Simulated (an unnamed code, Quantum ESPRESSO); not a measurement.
# STM maps of puckered SnSe, 1 layer, part 2 of 2

Aim: filled- and empty-state images of puckered SnSe, 1 layer in the Tersoff-Hamann picture.

Quantum ESPRESSO 7.5; plane-wave DFT, PBE, GBRV ultrasoft pseudopotentials; geometry and cross-check by the unnamed code with PAW datasets.

So far. Step 2 (Relaxation with the unnamed code): The relaxation lowers the energy by 43 meV an atom. Step 4 (Electrostatic potential): The vacuum is flat to 0.1 meV/Å, so its level is well defined. Inside the slab the curve depends on the local part of the pseudopotentials; only the vacuum level has a meaning of its own.

**7. Image for the window 0 to 1 eV**

ildos1.in reads:

```
&inputpp
  prefix = 'nscf'
  outdir = './out'
  filplot = 'ildos1.dat'
  plot_num = 10
  emin = -0.1989
  emax = 0.8011
/
```

Run with:

```console
$ OMP_NUM_THREADS=1 mpirun -n 4 pp.x -in ildos1.in > ildos1.out
```

This step gave:

| Item | Value |
| --- | --- |
| corrugation, 0 to 1 eV, current set at 3.5 Å | 0.4207 Å |
| decay constant κ of the states from 0 to 1 eV (the density falls as exp(−2κz)) | 1.024 Å⁻¹ |

Window 0 to 1 eV. Table of planar mean of the window's density by height over the top atom:

```
height over the top atom (Å)  planar mean of the window's density (e/Å³)
                        1.50                                     0.00123
                        1.70                                      8.3e-4
                        1.90                                      5.6e-4
                        2.10                                      3.7e-4
                        2.30                                      2.5e-4
                        2.50                                      1.7e-4
                        2.70                                      1.1e-4
                        2.90                                      7.6e-5
                        3.10                                      5.1e-5
                        3.30                                      3.4e-5
                        3.50                                      2.2e-5
                        3.70                                      1.5e-5
                        3.90                                      9.7e-6
                        4.10                                      6.3e-6
                        4.30                                      4.1e-6
                        4.50                                      2.7e-6
                        4.70                                      1.8e-6
                        4.90                                      1.2e-6
```

Density over a1 and a2. Window 0 to 1 eV about the Fermi level; constant height, 2.5 Å over the top atom.

Ten even steps from '_' (0.83 × 1e-4 e/Å³) to '@' (2.43 × 1e-4 e/Å³), each cell a mean:
```
__....::--==++**##%%@@@@@@@@@@@@%%%%##**++==--::..__________
__....::--==++**##%%@@@@@@@@@@@@%%%%##**++==--::....________
....::--====++**##%%@@@@@@@@@@@@%%%%##**++==--::::..........
::::----==++**####%%@@@@@@@@@@%%%%##****++==----::::........
------==++++**####%%%%@@@@%%%%%%####****++====------::::::::
======++++****####%%%%%%%%%%####****++++++========----------
==++++++****##############****++++++========================
++++******##########****++++====--------========++++++++++++
******############****++==----::::::::----====++++++++******
****##############**++==--::..........::----==++++**********
**################**++==--::..______..::::--==++++**********
**################**++==--::....____..::::--==++++**********
******############****++==--::......::::--====++++++********
********############****++====------------====++++++++++++++
++++++******############****++++========================++++
====++++****######%%%%%%######****++++++++==================
----====++****####%%%%%%%%%%%%####****++++======------------
::::--====++**####%%%%@@@@@@@@%%%%##****++====--::::::::::::
..::::--==++****##%%@@@@@@@@@@@@%%%%##**++==----::..........
....::----==++**##%%@@@@@@@@@@@@%%%%##**++==--::....________
__....::--==++**##%%@@@@@@@@@@@@%%%%##**++==--::..__________
____..::--==++**##%%@@@@@@@@@@@@%%%%##**++==--::..__________
```
Columns: a1 from 0 to 0.975; rows upwards: a2 from 0 to 0.975.

Density over a1 and a2. Window 0 to 1 eV about the Fermi level; constant height, 3.5 Å over the top atom.

Ten even steps from '_' (1.28 × 1e-5 e/Å³) to '@' (2.98 × 1e-5 e/Å³), each cell a mean:
```
++++++****##%%%%@@@@@@@@@@@@@@%%%%%%##****++++==============
++++++**####%%%%@@@@@@@@@@@@@@%%%%##******++++==============
++++****####%%%%%%@@@@@@%%%%%%%%####****++++++==============
++++****######%%%%%%%%%%%%%%####******++++==================
++******##########%%%%######****++++++==================++++
********##############****++++++==========--==========++++++
******##########******++++====------------------======++++++
******########****++++==----::::::::::::::::----======++++**
****######******++++==----::..............::::----==++++++**
********##******++====--::..____________..::::----====++****
****######****++++==----::..______________..::----==++++****
****######******++==----::..____________....::----====++++**
****######******++++==--::::....______....::::----====++++**
******######******++====--::::..........::::----======++++**
********######******++++====----::::::::::------======++++++
******############******++++======--------------======++++++
++******##################****++++======================++++
++++****######%%%%%%%%%%######******++++==================++
++++****####%%%%%%%%%%%%%%%%%%######**++++++================
++++++**####%%%%%%@@@@@@@@@@%%%%####****++++++==============
++++++****##%%%%@@@@@@@@@@@@@@%%%%####****++++==============
++++++****##%%%%@@@@@@@@@@@@@@@@%%%%##****++++==============
```
Columns: a1 from 0 to 0.975; rows upwards: a2 from 0 to 0.975.

Tip height over the top atom over a1 and a2. Window 0 to 1 eV about the Fermi level; constant current, set by the mean density at 3.5 Å.

Values in Å, 12 rows by 16 columns, each cell a mean:
```
3.48 3.52 3.56 3.59 3.61 3.63 3.63 3.62 3.60 3.57 3.53 3.50 3.46 3.45 3.44 3.46
3.49 3.53 3.56 3.58 3.60 3.61 3.60 3.59 3.57 3.54 3.51 3.49 3.46 3.45 3.45 3.47
3.51 3.54 3.56 3.57 3.58 3.57 3.56 3.54 3.51 3.49 3.47 3.46 3.45 3.45 3.46 3.48
3.53 3.54 3.55 3.56 3.55 3.52 3.49 3.46 3.43 3.41 3.41 3.41 3.43 3.46 3.48 3.50
3.54 3.55 3.55 3.54 3.51 3.48 3.42 3.37 3.32 3.31 3.33 3.37 3.42 3.45 3.49 3.51
3.54 3.55 3.55 3.53 3.49 3.44 3.37 3.30 3.24 3.24 3.28 3.34 3.40 3.45 3.49 3.52
3.54 3.55 3.55 3.53 3.50 3.45 3.38 3.31 3.26 3.25 3.29 3.35 3.41 3.45 3.49 3.52
3.53 3.55 3.55 3.54 3.52 3.49 3.44 3.39 3.36 3.34 3.36 3.38 3.42 3.45 3.48 3.51
3.52 3.54 3.55 3.56 3.56 3.54 3.52 3.48 3.46 3.43 3.43 3.43 3.44 3.46 3.48 3.50
3.50 3.53 3.56 3.57 3.59 3.58 3.58 3.56 3.53 3.51 3.49 3.47 3.45 3.45 3.46 3.48
3.49 3.52 3.56 3.59 3.61 3.62 3.61 3.60 3.58 3.55 3.52 3.49 3.46 3.45 3.45 3.46
3.48 3.52 3.56 3.59 3.62 3.63 3.63 3.62 3.60 3.57 3.54 3.50 3.47 3.44 3.44 3.45
```
Columns: a1 from 0 to 0.975; rows upwards: a2 from 0 to 0.975.

**8. Image for the window -0.3 to 0 eV**

ildos2.in reads:

```
&inputpp
  prefix = 'nscf'
  outdir = './out'
  filplot = 'ildos2.dat'
  plot_num = 10
  emin = -0.4989
  emax = -0.1989
/
```

Run with:

```console
$ OMP_NUM_THREADS=1 mpirun -n 4 pp.x -in ildos2.in > ildos2.out
```

Window -0.3 to 0 eV. The planar mean of the window's density stays at 0 e/Å³ for height over the top atom from 1.5 to 4.9 Å.

The density is 0 e/Å³ all over the map of a1 and a2.

**9. States from 0 to 2.2 eV**

ildos3.in reads:

```
&inputpp
  prefix = 'nscf'
  outdir = './out'
  filplot = 'ildos3.dat'
  plot_num = 10
  emin = -0.1989
  emax = 2.0011
/
```

Run with:

```console
$ OMP_NUM_THREADS=1 mpirun -n 4 pp.x -in ildos3.in > ildos3.out
```

Read from the output:

| Item | Value |
| --- | --- |
| corrugation, 0 to 2.2 eV, current set at 2.5 Å | 0.6639 Å |
| corrugation, 0 to 2.2 eV, current set at 3.5 Å | 0.3648 Å |
| decay constant κ of the states from 0 to 2.2 eV (the density falls as exp(−2κz)) | 0.8035 Å⁻¹ |

Window 0 to 2.2 eV. The planar mean of the window's density by height over the top atom:

```
height over the top atom (Å)  planar mean of the window's density (e/Å³)
                        1.50                                      0.0190
                        1.70                                      0.0152
                        1.90                                      0.0119
                        2.10                                     0.00912
                        2.30                                     0.00694
                        2.50                                     0.00522
                        2.70                                     0.00389
                        2.90                                     0.00287
                        3.10                                     0.00210
                        3.30                                     0.00152
                        3.50                                     0.00109
                        3.70                                      7.8e-4
                        3.90                                      5.6e-4
                        4.10                                      3.9e-4
                        4.30                                      2.8e-4
                        4.50                                      2.0e-4
                        4.70                                      1.4e-4
                        4.90                                      9.7e-5
```

Tip height over the top atom over a1 and a2. Window 0 to 2.2 eV about the Fermi level; constant current, set by the mean density at 2.5 Å.

Ten even steps from '_' (2.18 Å) to '@' (2.84 Å), each cell a mean:
```
....__________________......::::::::::::::::::::::::::......
....______________......::::::--------------::::::::::......
..____________......::::------==========--------::::::::....
..________......::::----====++++++++++++======------::::....
________....::::----==++++++************++++++==----::::....
______......::--====++******############****++++==----::....
..____....::--====++****####%%%%%%%%%%######****++==--::::..
..__....::::--==++****##%%%%%%%%@@@@%%%%%%####**++====--::..
........::--==++++**##%%%%%%@@@@@@@@@@@@%%%%####**++==--::..
........::--==++**####%%%%@@@@@@@@@@@@@@@@%%####**++==--::..
........::--==++**####%%@@@@@@@@@@@@@@@@@@%%%%##**++==--::..
........::--==++**####%%@@@@@@@@@@@@@@@@@@%%%%##**++==--::..
........::--==++****##%%%%@@@@@@@@@@@@@@%%%%####**++==--::..
..__....::--====++**####%%%%@@@@@@@@@@%%%%####**++++==--::..
..____....::--==++****####%%%%%%%%%%%%%%####****++==--::::..
..____....::----==++++****################****++====--::::..
________....::::--====++******************++++====----::....
..________....::::----====++++++++++++++++======----::::....
..__________......::::----==================------::::::....
..______________......::::::------------------::::::::::....
....________________......::::::::::::::::::::::::::::......
....____________________......::::::::::::::::::::::::......
```
Columns: a1 from 0 to 0.975; rows upwards: a2 from 0 to 0.975.

**10. Cross-check with the unnamed code**

As a check, the same structure is run in the unnamed code.

Level of this step: plane-wave DFT, PBE, unnamed-code PAW (unnamed code).

input.yaml reads:

```yaml
crystal:
  lattice:
    - [4.4, 0.0, 0.0]
    - [0.0, 4.29, 0.0]
    - [0.0, 0.0, 18.7936]
  atoms:
    - { symbol: Sn, position: [0.0266483868, 0.0, 0.4265374401] }
    - { symbol: Se, position: [0.4733516132, 0.5, 0.4292317887] }
    - { symbol: Se, position: [0.9733516132, 0.0, 0.5707682113] }
    - { symbol: Sn, position: [0.5266483868, 0.5, 0.5734625599] }
kpoints:
  mp_grid: { grid: [16, 16, 1] }
hamiltonian:
  xc: pbe
scf:
  occupations: { method: fermi_dirac, width: 0.05 }
  convergence: { dr2_threshold: 1.0e-08 }
output:
  band_densities:
    - { e_range: [-1.0, 0.0] }
    - { e_range: [0.0, 1.0] }
    - { e_range: [-0.3, 0.0] }
    - { e_range: [0.0, 2.2] }
  write_potential: true
  write_density: true
  volumetric_format: npy
```

Run with:

```console
$ dft run input.yaml --threads 4 --pin off --max-ram 8192MiB --backend cpu --events-out ev --progress --plain --runs-dir out
```

Elapsed: 34 s, on 4 threads; peak memory 1.4 GiB; 2.2 min of CPU time.

Numbers from this step:

| Property | Result |
| --- | --- |
| free energy | -22988.1569 eV |
| Fermi energy | 0.1220 eV |
| gap by band count | 1.019 eV |
| corrugation, -1 to 0 eV, current set at 3.5 Å | 1.060 Å |
| decay constant κ of the states from -1 to 0 eV (the density falls as exp(−2κz)) | 1.265 Å⁻¹ |
| apparent barrier height (κ/0.512)², -1 to 0 eV | 6.096 eV |
| corrugation, 0 to 1 eV, current set at 3.5 Å | 0.4283 Å |
| decay constant κ of the states from 0 to 1 eV (the density falls as exp(−2κz)) | 1.060 Å⁻¹ |
| apparent barrier height (κ/0.512)², 0 to 1 eV | 4.280 eV |
| corrugation, 0 to 2.2 eV, current set at 2.5 Å | 0.6640 Å |
| corrugation, 0 to 2.2 eV, current set at 3.5 Å | 0.3633 Å |
| decay constant κ of the states from 0 to 2.2 eV (the density falls as exp(−2κz)) | 0.8569 Å⁻¹ |
| apparent barrier height (κ/0.512)², 0 to 2.2 eV | 2.797 eV |

Tip height over the top atom over a1 and a2. Window -1 to 0 eV about the Fermi level; constant current, set by the mean density at 3.5 Å.

Ten even steps from '0' (2.85 Å) to '9' (3.91 Å), each cell a mean:
```
111000000112233333333222222111
111000001223344444443332222111
110000112334455555554443322211
100001233455666666665554332211
000012344566677777776655433211
000123455667788888877765543221
101123456778888888888776554321
111234567788899999988877654321
112345567888999999998887665432
112345677889999999999887765432
112345677889999999999887765432
112345677889999999999887765432
112345667889999999999887665432
111234567788999999998877654322
101234556778888998888776654321
000123456677788888887766543321
000112345566777777776665443211
100011234455666666666554432211
110000122344555565555443322211
111000011223444444444333222111
111000000112333344333322222111
111000000011233333333222222111
```
Columns: a1 from 0 to 0.967; rows upwards: a2 from 0 to 0.967.

Tip height over the top atom over a1 and a2. Window 0 to 1 eV about the Fermi level; constant current, set by the mean density at 3.5 Å.

Values in Å, 12 rows by 16 columns, each cell a mean:
```
3.48 3.52 3.56 3.59 3.62 3.63 3.64 3.63 3.61 3.58 3.55 3.51 3.48 3.45 3.44 3.45
3.49 3.52 3.56 3.59 3.61 3.61 3.61 3.60 3.58 3.55 3.52 3.49 3.47 3.45 3.45 3.46
3.50 3.53 3.55 3.57 3.58 3.58 3.56 3.54 3.52 3.50 3.47 3.46 3.45 3.45 3.46 3.48
3.51 3.53 3.55 3.55 3.54 3.53 3.50 3.47 3.43 3.41 3.41 3.41 3.43 3.45 3.47 3.49
3.52 3.53 3.54 3.53 3.51 3.47 3.42 3.36 3.32 3.30 3.32 3.36 3.40 3.44 3.47 3.50
3.52 3.54 3.53 3.52 3.49 3.44 3.37 3.30 3.24 3.23 3.27 3.33 3.39 3.44 3.47 3.50
3.52 3.53 3.54 3.52 3.49 3.45 3.39 3.32 3.26 3.25 3.29 3.34 3.39 3.44 3.47 3.50
3.52 3.53 3.54 3.54 3.52 3.49 3.45 3.40 3.36 3.35 3.35 3.38 3.41 3.44 3.47 3.50
3.51 3.53 3.55 3.56 3.56 3.55 3.53 3.50 3.47 3.45 3.44 3.43 3.44 3.45 3.47 3.49
3.50 3.53 3.55 3.58 3.59 3.59 3.59 3.57 3.55 3.52 3.50 3.47 3.46 3.45 3.46 3.47
3.48 3.52 3.56 3.59 3.61 3.63 3.63 3.62 3.60 3.57 3.54 3.50 3.47 3.45 3.44 3.46
3.48 3.52 3.56 3.60 3.62 3.64 3.64 3.63 3.62 3.59 3.55 3.51 3.48 3.45 3.44 3.45
```
Columns: a1 from 0 to 0.967; rows upwards: a2 from 0 to 0.967.

**11. Ground state, with K_POINTS = [5, 5, 1] and degauss = 0.002**

A sensitivity test on the input.

Level of this step: plane-wave DFT, PBE, GBRV ultrasoft pseudopotentials (Quantum ESPRESSO 7.5).

scf.w0.in reads:

```
&control
  prefix = 'scf.w0'
  outdir = './out'
  pseudo_dir = './pseudo'
  calculation = 'scf'
  tprnfor = .true.
/
&system
  ibrav = 0
  nat = 4
  ntyp = 2
  ecutwfc = 40
  ecutrho = 200
  occupations = 'smearing'
  smearing = 'gaussian'
  degauss = 0.002
/
&electrons
  conv_thr = 1e-07
  mixing_beta = 0.4
  electron_maxstep = 120
  mixing_mode = 'local-TF'
/
ATOMIC_SPECIES
  Sn  118.7100  sn_pbe_v1.4.uspp.F.UPF
  Se  78.9710  se_pbe_v1.uspp.F.UPF
CELL_PARAMETERS angstrom
  4.40000000000000 0.00000000000000 0.00000000000000
  0.00000000000000 4.29000000000000 0.00000000000000
  0.00000000000000 0.00000000000000 18.79360000000000
ATOMIC_POSITIONS crystal
  Sn  0.026648386823 0.000000000000 0.426537440051
  Se  0.473351613177 0.500000000000 0.429231788655
  Se  0.973351613177 0.000000000000 0.570768211345
  Sn  0.526648386823 0.500000000000 0.573462559949
K_POINTS automatic
  5 5 1 0 0 0
```

Run with:

```console
$ OMP_NUM_THREADS=1 mpirun -n 4 pw.x -nk 2 -in scf.w0.in > scf.w0.out
```

The changed values were drawn from a wide range, not chosen for quality; the comparison shows what they did here together.

Beside the run it was changed from:

```
        quantity   this run  unchanged run  difference
free energy (eV)  -5521.141      -5521.146      0.0048
  SCF iterations         14             14
```

The free energy moves by +1.2 meV an atom.

**12. Summary of results**

```
corrugation, -1 to 0 eV, current set at 3.5 Å  : 1.09 Å
corrugation, 0 to 1 eV, current set at 3.5 Å   : 0.42 Å
corrugation, 0 to 2.2 eV, current set at 2.5 Å : 0.66 Å
corrugation, 0 to 2.2 eV, current set at 3.5 Å : 0.36 Å
```

**Reading.** The largest range of heights, 1.09 Å, belongs to the window -1 to 0 eV. For filled states (-1 to 0 eV) the brightest point lies 0.1 Å, in the plane, from a top Sn atom, and the map's contrast (largest over least) is 29. For empty states (0 to 1 eV) the brightest point lies 2.0 Å, in the plane, from a top Se atom, and the map's contrast (largest over least) is 2.9. A free electron at the Fermi level would decay with κ = 0.512 √3.86 = 1.01 1/Å; the first window decays with 1.26 1/Å, as deeper states and momentum along the surface both add to κ. Corrugations from the two codes differ by at most 0.03 Å. The images are Tersoff-Hamann maps for an s-wave tip at heights below those of a real microscope, with no tip-induced band bending. The Fermi level lies inside the gap, where the smearing puts it; windows count from there.

[Logs are printed without paths, hosts, clocks, repeated set-up lines and the standing remarks that a program may print on its own settings, such as how far it seeks lower states.]

[Hosts, paths, dates, database ids (printed as entryN), source tags and the programs' standing remarks are cut or masked in the printed files.]

[Maps of the electrostatic potential energy from the unnamed code leave out the sawtooth potential of an applied field or a dipole correction, so their vacuum need not be flat; planar profiles and work functions include it.]
